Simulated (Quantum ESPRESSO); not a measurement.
# 1T-TaSe2, 1 layer: cutoff convergence, part 2 of 4

Wanted: the cheapest sound input for 1T-TaSe2, 1 layer, from a series that sets result against time.

Quantum ESPRESSO 7.5; plane-wave DFT, PBE, SG15 norm-conserving pseudopotentials.

So far. Step 2 (Ground state: ecutwfc 90 Ry, ecutrho 360 Ry): Inside the slab this potential holds the local part of the pseudopotentials, which can be repulsive at the nuclei; only its value in the vacuum has a meaning of its own.

### Step 3. Self-consistent run: ecutwfc 75 Ry, ecutrho 300 Ry

The input, c1.in:

```
&control
  prefix = 'c1'
  outdir = './out'
  pseudo_dir = './pseudo'
  calculation = 'scf'
  tprnfor = .true.
/
&system
  ibrav = 0
  nat = 3
  ntyp = 2
  ecutwfc = 75
  ecutrho = 300
  occupations = 'smearing'
  smearing = 'fd'
  degauss = 0.004
  assume_isolated = 'esm'
  esm_bc = 'bc1'
  nspin = 2
  starting_magnetization(2) = 0.17
/
&electrons
  conv_thr = 1e-07
  mixing_beta = 0.4
  electron_maxstep = 120
  mixing_mode = 'local-TF'
/
ATOMIC_SPECIES
  Se  78.9710  Se_ONCV_PBE-1.2.upf
  Ta  180.9479  Ta_ONCV_PBE-1.2.upf
CELL_PARAMETERS angstrom
  3.47000000000000 0.00000000000000 0.00000000000000
  -1.73500000000000 3.00510815113200 0.00000000000000
  0.00000000000000 0.00000000000000 20.76768717738969
ATOMIC_POSITIONS crystal
  Se  0.666666666667 0.333333333333 -0.090710321886
  Ta  0.000000000000 0.000000000000 0.000000000000
  Se  0.333333333333 0.666666666667 0.090710321886
K_POINTS automatic
  12 12 1 0 0 0
```

On the command line:

```console
$ OMP_NUM_THREADS=1 mpirun -n 4 pw.x -nk 4 -in c1.in > c1.out
```

What it wrote:

```text
[banner, memory and clock lines left out]
Program PWSCF v.7.5 starts
[...]
Message from routine setup:
[...]
number of electrons       =        39.00
     number of Kohn-Sham states=           24
     kinetic-energy cutoff     =      75.0000  Ry
     charge density cutoff     =     300.0000  Ry
[...]
number of k points=    19  Fermi-Dirac smearing, width (Ry)=  0.0040
[...]
Dense  grid:   128149 G-vectors     FFT dimensions: (  40,  40, 225)
[...]
negative rho (up, down):  2.090E-04 1.649E-04
     Starting wfcs are random
[...]
negative rho (up, down):  3.805E-05 9.141E-04
[...]
estimated scf accuracy    <       0.76556778 Ry
     total magnetization       =     0.60 Bohr mag/cell
     absolute magnetization    =     0.81 Bohr mag/cell
[...]
negative rho (up, down):  6.415E-04 1.119E-03
[...]
estimated scf accuracy    <       0.27138539 Ry
     total magnetization       =     0.57 Bohr mag/cell
     absolute magnetization    =     0.78 Bohr mag/cell
[...]
negative rho (up, down):  4.147E-05 8.726E-05
[...]
estimated scf accuracy    <       0.01501040 Ry
     total magnetization       =     0.35 Bohr mag/cell
     absolute magnetization    =     0.50 Bohr mag/cell
[...]
negative rho (up, down):  1.175E-04 2.019E-04
[...]
estimated scf accuracy    <       0.03544577 Ry
     total magnetization       =     0.24 Bohr mag/cell
     absolute magnetization    =     0.37 Bohr mag/cell
[...]
negative rho (up, down):  1.287E-05 1.213E-05
[...]
estimated scf accuracy    <       0.05516342 Ry
     total magnetization       =     0.24 Bohr mag/cell
     absolute magnetization    =     0.37 Bohr mag/cell
[...]
estimated scf accuracy    <       0.01501160 Ry
     total magnetization       =     0.06 Bohr mag/cell
     absolute magnetization    =     0.09 Bohr mag/cell
[...]
estimated scf accuracy    <       0.00491272 Ry
     total magnetization       =     0.06 Bohr mag/cell
     absolute magnetization    =     0.09 Bohr mag/cell
[...]
estimated scf accuracy    <       0.00344656 Ry
     total magnetization       =     0.04 Bohr mag/cell
     absolute magnetization    =     0.06 Bohr mag/cell
[...]
estimated scf accuracy    <       0.00298077 Ry
     total magnetization       =     0.04 Bohr mag/cell
     absolute magnetization    =     0.06 Bohr mag/cell
[...]
estimated scf accuracy    <       0.00072977 Ry
     total magnetization       =     0.03 Bohr mag/cell
     absolute magnetization    =     0.05 Bohr mag/cell
[...]
negative rho (up, down):  3.756E-07 4.766E-07
[...]
estimated scf accuracy    <       0.00068838 Ry
     total magnetization       =    -0.00 Bohr mag/cell
     absolute magnetization    =     0.01 Bohr mag/cell
[...]
negative rho (up, down):  3.308E-07 5.392E-07
[...]
estimated scf accuracy    <       0.00108846 Ry
     total magnetization       =    -0.03 Bohr mag/cell
     absolute magnetization    =     0.03 Bohr mag/cell
[...]
negative rho (up, down):  8.069E-05 9.145E-05
[...]
estimated scf accuracy    <       0.00058755 Ry
     total magnetization       =    -0.00 Bohr mag/cell
     absolute magnetization    =     0.01 Bohr mag/cell
[...]
negative rho (up, down):  1.398E-05 1.785E-05
[...]
estimated scf accuracy    <       0.00023045 Ry
     total magnetization       =    -0.00 Bohr mag/cell
     absolute magnetization    =     0.01 Bohr mag/cell
[...]
negative rho (up, down):  8.183E-06 7.930E-06
[...]
estimated scf accuracy    <       0.00011183 Ry
     total magnetization       =    -0.00 Bohr mag/cell
     absolute magnetization    =     0.01 Bohr mag/cell
[...]
negative rho (up, down):  2.187E-05 1.784E-05
[...]
estimated scf accuracy    <       0.00006455 Ry
     total magnetization       =    -0.01 Bohr mag/cell
     absolute magnetization    =     0.01 Bohr mag/cell
[...]
negative rho (up, down):  4.254E-05 4.074E-05
[...]
estimated scf accuracy    <       0.00001070 Ry
     total magnetization       =    -0.01 Bohr mag/cell
     absolute magnetization    =     0.01 Bohr mag/cell
[...]
negative rho (up, down):  2.989E-05 2.898E-05
[...]
estimated scf accuracy    <       0.00000193 Ry
     total magnetization       =    -0.01 Bohr mag/cell
     absolute magnetization    =     0.01 Bohr mag/cell
[...]
negative rho (up, down):  1.892E-05 1.780E-05
[...]
estimated scf accuracy    <       0.00000195 Ry
     total magnetization       =    -0.01 Bohr mag/cell
     absolute magnetization    =     0.01 Bohr mag/cell
[...]
negative rho (up, down):  1.406E-05 1.313E-05
[...]
estimated scf accuracy    <       0.00000165 Ry
     total magnetization       =    -0.00 Bohr mag/cell
     absolute magnetization    =     0.01 Bohr mag/cell
[...]
negative rho (up, down):  1.063E-06 1.183E-06
[...]
estimated scf accuracy    <       0.00000129 Ry
     total magnetization       =    -0.00 Bohr mag/cell
     absolute magnetization    =     0.00 Bohr mag/cell
[...]
the Fermi energy is    -4.8618 ev
!    total energy              =    -534.61429040 Ry
     estimated scf accuracy    <       0.00000003 Ry
     smearing contrib. (-TS)   =      -0.00177248 Ry
     internal energy E=F+TS    =    -534.61251792 Ry
[...]
one-electron contribution =    1023.53980401 Ry
     hartree contribution      =    -513.67518362 Ry
     xc contribution           =     -48.59047138 Ry
     ewald contribution        =    -995.88666692 Ry
     total magnetization       =    -0.00 Bohr mag/cell
     absolute magnetization    =     0.00 Bohr mag/cell
     convergence has been achieved in  22 iterations
[...]
Total force =     0.123898     Total SCF correction =     0.000186
[...]
```

It took 5.1 min on 4 MPI ranks of Arm Neoverse V1, shared host; peak memory 1.1 GiB.

Read from the output:

* energy at zero smearing: -7273.7859 eV
* Fermi energy: -4.862 eV
* site moments: 1.00e-4, -0.0014, 1.00e-4 μB
* vacuum line at the lower end of the cell, over the Fermi level: 4.862 eV
* vacuum line at the upper end of the cell, over the Fermi level: 4.862 eV

The program's own clock; routines nest. Time by routine:

```csv
routine,wall time (s),calls
PWSCF,308,1
electrons,304.6,1
c_bands,258,22
cegterg,231.1,241
h_psi,191.4,2241
fftw,166.4,59296
vloc_psi,164.1,2241
mix_rho,20.33,22
sum_band,19.15,22
add_vuspsi,13.7,2241
calbec,13.57,2281
ffts,13.44,2549
h_psi:calbec,13.15,2241
v_of_rho,6.58,23
```

Counted from each run's own zero (the Fermi level), the vacuum level differs from the first run's by +3 meV.

### Step 4. Self-consistent run: ecutwfc 60 Ry, ecutrho 240 Ry

c2.in is the input of step 3 with these lines changed:

```diff
@@ -1,3 +1,3 @@
 &control
-  prefix = 'c1'
+  prefix = 'c2'
   outdir = './out'
@@ -11,4 +11,4 @@
   ntyp = 2
-  ecutwfc = 75
-  ecutrho = 300
+  ecutwfc = 60
+  ecutrho = 240
   occupations = 'smearing'
```

On the command line:

```console
$ OMP_NUM_THREADS=1 mpirun -n 4 pw.x -nk 4 -in c2.in > c2.out
```

What it wrote:

```text
[banner, memory and clock lines left out]
Program PWSCF v.7.5 starts
[...]
Message from routine setup:
[...]
number of electrons       =        39.00
     number of Kohn-Sham states=           24
     kinetic-energy cutoff     =      60.0000  Ry
     charge density cutoff     =     240.0000  Ry
[...]
number of k points=    19  Fermi-Dirac smearing, width (Ry)=  0.0040
[...]
Dense  grid:    91489 G-vectors     FFT dimensions: (  36,  36, 200)
[...]
negative rho (up, down):  9.645E-05 8.207E-05
     Starting wfcs are random
[...]
negative rho (up, down):  3.174E-05 2.414E-04
[...]
estimated scf accuracy    <       0.71926947 Ry
     total magnetization       =     0.50 Bohr mag/cell
     absolute magnetization    =     0.74 Bohr mag/cell
[...]
negative rho (up, down):  4.715E-04 8.713E-04
[...]
estimated scf accuracy    <       0.25476082 Ry
     total magnetization       =     0.41 Bohr mag/cell
     absolute magnetization    =     0.66 Bohr mag/cell
[...]
negative rho (up, down):  8.935E-06 2.510E-05
[...]
estimated scf accuracy    <       0.01506594 Ry
     total magnetization       =     0.30 Bohr mag/cell
     absolute magnetization    =     0.43 Bohr mag/cell
[...]
negative rho (up, down):  4.386E-06 1.328E-05
[...]
estimated scf accuracy    <       0.02419419 Ry
     total magnetization       =     0.21 Bohr mag/cell
     absolute magnetization    =     0.32 Bohr mag/cell
[...]
estimated scf accuracy    <       0.02077684 Ry
     total magnetization       =     0.21 Bohr mag/cell
     absolute magnetization    =     0.32 Bohr mag/cell
[...]
estimated scf accuracy    <       0.00261485 Ry
     total magnetization       =     0.10 Bohr mag/cell
     absolute magnetization    =     0.17 Bohr mag/cell
[...]
estimated scf accuracy    <       0.00604951 Ry
     total magnetization       =     0.08 Bohr mag/cell
     absolute magnetization    =     0.11 Bohr mag/cell
[...]
estimated scf accuracy    <       0.00254435 Ry
     total magnetization       =     0.08 Bohr mag/cell
     absolute magnetization    =     0.11 Bohr mag/cell
[...]
estimated scf accuracy    <       0.00272545 Ry
     total magnetization       =     0.08 Bohr mag/cell
     absolute magnetization    =     0.11 Bohr mag/cell
[...]
estimated scf accuracy    <       0.00138757 Ry
     total magnetization       =     0.06 Bohr mag/cell
     absolute magnetization    =     0.08 Bohr mag/cell
[...]
estimated scf accuracy    <       0.00220304 Ry
     total magnetization       =    -0.04 Bohr mag/cell
     absolute magnetization    =     0.06 Bohr mag/cell
[...]
negative rho (up, down):  5.377E-06 7.584E-06
[...]
estimated scf accuracy    <       0.00119266 Ry
     total magnetization       =    -0.03 Bohr mag/cell
     absolute magnetization    =     0.05 Bohr mag/cell
[...]
negative rho (up, down):  4.055E-06 5.357E-06
[...]
estimated scf accuracy    <       0.00064239 Ry
     total magnetization       =    -0.01 Bohr mag/cell
     absolute magnetization    =     0.02 Bohr mag/cell
[...]
negative rho (up, down):  2.840E-08 2.116E-08
[...]
estimated scf accuracy    <       0.00026281 Ry
     total magnetization       =    -0.01 Bohr mag/cell
     absolute magnetization    =     0.02 Bohr mag/cell
[...]
negative rho (up, down):  2.880E-08 2.158E-08
[...]
estimated scf accuracy    <       0.00011069 Ry
     total magnetization       =    -0.01 Bohr mag/cell
     absolute magnetization    =     0.03 Bohr mag/cell
[...]
negative rho (up, down):  1.945E-08 2.858E-08
[...]
estimated scf accuracy    <       0.00001255 Ry
     total magnetization       =     0.00 Bohr mag/cell
     absolute magnetization    =     0.01 Bohr mag/cell
[...]
negative rho (up, down):  9.774E-08 9.345E-08
[...]
estimated scf accuracy    <       0.00001163 Ry
     total magnetization       =     0.00 Bohr mag/cell
     absolute magnetization    =     0.01 Bohr mag/cell
[...]
negative rho (up, down):  2.015E-06 1.595E-06
[...]
estimated scf accuracy    <       0.00000173 Ry
     total magnetization       =     0.00 Bohr mag/cell
     absolute magnetization    =     0.00 Bohr mag/cell
[...]
negative rho (up, down):  1.188E-06 1.385E-06
[...]
estimated scf accuracy    <       0.00000313 Ry
     total magnetization       =    -0.00 Bohr mag/cell
     absolute magnetization    =     0.00 Bohr mag/cell
[...]
estimated scf accuracy    <       0.00000045 Ry
     total magnetization       =     0.00 Bohr mag/cell
     absolute magnetization    =     0.00 Bohr mag/cell
[...]
negative rho (up, down):  1.856E-08 9.746E-09
[...]
estimated scf accuracy    <       0.00000013 Ry
     total magnetization       =     0.00 Bohr mag/cell
     absolute magnetization    =     0.00 Bohr mag/cell
[...]
the Fermi energy is    -4.8625 ev
!    total energy              =    -534.61428525 Ry
     estimated scf accuracy    <       0.00000009 Ry
     smearing contrib. (-TS)   =      -0.00177271 Ry
     internal energy E=F+TS    =    -534.61251254 Ry
[...]
one-electron contribution =    1023.54237017 Ry
     hartree contribution      =    -513.67792276 Ry
     xc contribution           =     -48.59029302 Ry
     ewald contribution        =    -995.88666692 Ry
     total magnetization       =     0.00 Bohr mag/cell
     absolute magnetization    =     0.00 Bohr mag/cell
     convergence has been achieved in  22 iterations
[...]
Total force =     0.123613     Total SCF correction =     0.000578
[...]
```

It took 3.6 min on 4 MPI ranks; peak memory 0.73 GiB.

This step gave:

| Quantity | Value |
| --- | --- |
| free energy | -7273.7979 eV |
| energy at zero smearing | -7273.7858 eV |
| site moments | 0, 7.00e-4, 0 μB |
| vacuum line at the upper end of the cell, over the Fermi level | 4.863 eV |

The program's own clock; routines nest. Time by routine:

```csv
routine,wall time (s),calls
PWSCF,215.9,1
electrons,213.4,1
c_bands,182.6,22
cegterg,162.7,235
h_psi,134.5,2250
fftw,117.2,58418
vloc_psi,115.4,2250
sum_band,13.47,22
mix_rho,12.3,22
add_vuspsi,9.57,2250
calbec,9.47,2290
h_psi:calbec,9.18,2250
ffts,8.03,2249
v_of_rho,4.63,23
```

Counted from each run's own zero (the Fermi level), the vacuum level differs from the first run's by +3 meV.

(Continued in part 3 of 4.)

[Logs are printed without paths, hosts, clocks, repeated set-up lines and the standing remarks that a program may print on its own settings, such as how far it seeks lower states.]

[Hosts, paths, dates, database ids (printed as entryN), source tags and the programs' standing remarks are cut or masked in the printed files.]

[Maps of the electrostatic potential energy from the unnamed code leave out the sawtooth potential of an applied field or a dipole correction, so their vacuum need not be flat; planar profiles and work functions include it.]
